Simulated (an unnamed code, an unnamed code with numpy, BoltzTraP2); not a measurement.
# GeBr2 (invented, CdI2 type): Seebeck coefficient, 900 K against p-type doping, fitted and tested on a withheld row

System: GeBr2 (invented, CdI2 type), 1 Ge and 2 Br in the cell, space group P-3m1. Cell as run: a = 3.921, b = 3.921, c = 6.112 Å, angles 90.0, 90.0, 120.0°, 3 atoms. From the study “Band extrema and thermoelectric coefficients of GeBr2 (invented, CdI2 type)”.

Method: DFT LDA, scalar-relativistic, plane waves, PAW (unnamed code). Settings shared by all rows: cutoff 420 eV. Semilocal functionals usually give gaps that are too small, and light masses that are too light along with them. Spin–orbit coupling is left out, which can shift and split bands of the heavier elements. The structure was built on a prototype and is not known to exist; its stability against other structures was not tested. If the crystal is layered, the relaxed spacing and all that follows from it lack the dispersion forces that bind the layers.

Boltzmann transport in rigid bands with a constant relaxation time, without phonon drag. Mean of the diagonal.

Computed values, one withheld:

```csv
p-type doping (cm⁻³),"Seebeck coefficient, 900 K (μV/K)"
1.000e17,1012.3
1.000e18,815.0
3.000e18,720.4
1.000e19,616.7
3.000e19,522.1
1.000e20,418.6
3.000e20,324.5
1.000e21,?
```

Q: Fit the rows given and predict the Seebeck coefficient, 900 K at p-type doping = 1.000e21 cm⁻³.

**Law.** For a non-degenerate semiconductor the Seebeck coefficient moves by (k/e) ln 10 = 198 μV/K for each decade of carriers, a straight line in log10 n. Only rows with |S| over 200 μV/K (a picked bound, near the onset of degeneracy) and past any maximum of |S| are used. In symbols, S = c0 + c1 log10 n, with Seebeck coefficient, 900 K in μV/K.

**Fit.** Least squares on 7 rows: the means are 18.9187 for log10 n and 632.8 for the value; the sums about the means are Sxx = 8.63634 and Sxy = -1709.38. So c1 = Sxy/Sxx = -197.929 and c0 = 632.8 − c1 × 18.9187 = 4377.35.

```csv
p-type doping (cm⁻³),log10 n,computed,fit,computed − fit
1.000e17,17,1012.3,1012.56,-0.26
1.000e18,18,815.0,814.63,0.37
3.000e18,18.477,720.4,720.22,0.18
1.000e19,19,616.7,616.70,0.00
3.000e19,19.477,522.1,522.29,-0.19
1.000e20,20,418.6,418.77,-0.17
3.000e20,20.477,324.5,324.36,0.14
```

The slope is -198 μV/K a decade, 100 % of the non-degenerate 198.

**Prediction.** At p-type doping = 1.000e21 cm⁻³, log10 n = 21, so the law predicts 220.84 μV/K. The computed value is 222.9 μV/K, 2.06 above the prediction (0.9 % of it). The row lies beyond the fitted rows, so this is an extrapolation. The miss is 9.6 times the rms residual of the fit, 0.21.

Measured cost of this study's runs, whether or not they are used above (unnamed code, LDA, GeBr2, 3 atoms, cutoff 420 eV), all on 2 threads of Arm Neoverse V2, shared host:

| run | k-mesh | dense mesh | runs | wall time |
| --- | --- | --- | --- | --- |
| SCF | 6×6×4 | – | 1 | 1.5 s |
| cell relaxation | 6×6×4 | – | 1 | 5.5 s |
| cell relaxation | 9×9×6 | – | 2 | 10 to 13 s each |
| SCF, dense-mesh levels and bands, from a saved state | 9×9×6 | 18×18×10 | 1 | 13 s |
| SCF and states at listed k-points, from a saved state | 9×9×6 | – | 1 | 8.8 s |

[Launcher and loader lines and one remark on files are left out of these logs.]

[Logs are printed without paths, hosts, clocks, repeated set-up lines and the standing remarks that a program may print on its own settings, such as how far it seeks lower states.]

[Hosts, paths, dates, database ids (printed as entryN), source tags and the programs' standing remarks are cut or masked in the printed files.]
